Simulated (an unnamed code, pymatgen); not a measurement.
## Powder indexing, worked

A single-phase powder gives the lines below with Cu Kα (mean) X-rays, λ = 1.54184 Å. It contains Cd, Sc and Si. Its calculated density is 5.37 g/cm³.

Simulated with pymatgen: kinematic powder X-ray diffraction, neutral independent atoms without anomalous dispersion, Lorentz-polarisation factor of an unpolarised beam without monochromator; isotropic B of 0.47 Å² (Cd), 0.81 Å² (Sc) and 0.92 Å² (Si). Listed are lines of intensity 1 or more between 5° and 80°, the first 20.

```
2θ (°)      I
14.537   60.5
29.314   24.4
31.113   12.5
31.125    4.8
34.499  100.0
43.273   30.1
43.282    5.5
44.577   28.8
44.612    7.5
47.133   12.5
54.250   15.4
55.365    1.5
55.387   13.0
57.594    1.2
60.805    3.6
63.877    3.0
64.874    8.3
64.901    9.0
66.884    4.0
69.883    4.4
```

Q: What are the crystal system, the lattice parameters and the possible space groups?

The lines index on tetragonal axes, where 1/d² = (h² + k²)/a² + l²/c². Least squares over the listed lines gives 1/a² = 0.060510 and 1/c² = 0.006733 Å⁻².

```
2θ (°)  1/d² obs  hkl  1/d² calc
14.537   0.02693  002    0.02693
29.314   0.10773  004    0.10773
31.113   0.12102  110    0.12102
31.125   0.12111  103    0.12111
34.499   0.14795  112    0.14795
43.273   0.22875  114    0.22875
43.282   0.22884  105    0.22884
44.577   0.24204  200    0.24204
44.612   0.24240  006    0.24240
47.133   0.26896  202    0.26897
54.250   0.34977  204    0.34977
55.365   0.36315  213    0.36315
55.387   0.36342  116    0.36342
57.594   0.39043  107    0.39044
60.805   0.43093  008    0.43093
63.877   0.47088  215    0.47088
64.874   0.48408  220    0.48408
64.901   0.48443  206    0.48443
66.884   0.51101  222    0.51101
69.883   0.55195  118    0.55195
```

Cell: a = 4.0653 Å, c = 12.1868 Å; volume 201.4 Å³.

All indices obey h+k+l=2n, so the lattice is body-centred (I). The space group sets no further condition on zones or rows. Absences alone leave I4, I-4, I4/m, I422, I4mm, I-4m2, I-42m and I4/mmm; intensities must choose among them.

The cell's mass is ρV/1.6605 = 652 u, which 2 × ScCd2Si2 (325.95 u each) matches.

The pattern was computed from this structure, ScCd₂Si₂, I4/mmm (no. 139):

| site | atom | x | y | z |
| --- | --- | --- | --- | --- |
| 4d | Cd | 1/2 | 0 | 1/4 |
| 2a | Sc | 0 | 0 | 0 |
| 4e | Si | 0 | 0 | 0.4059 |

The structure is made up (other elements in a known structure type) and was relaxed with DFT (PBE) in that symmetry; it need not be stable.

Wall times of the underlying runs (ScCd2Si2), all on 4 threads of Arm Neoverse V2, shared host:

| program | run | level | atoms | k-mesh | cutoff | wall time |
| --- | --- | --- | --- | --- | --- | --- |
| pymatgen | X-ray powder pattern | – | – | – | – | 1.2 s |
| unnamed code | cell relaxation | PBE | 5 | 9×9×9 | 420 eV | 25 s |

[Logs are printed without paths, hosts, clocks, repeated set-up lines and the standing remarks that a program may print on its own settings, such as how far it seeks lower states.]

[A formula made up here can match a known compound.]
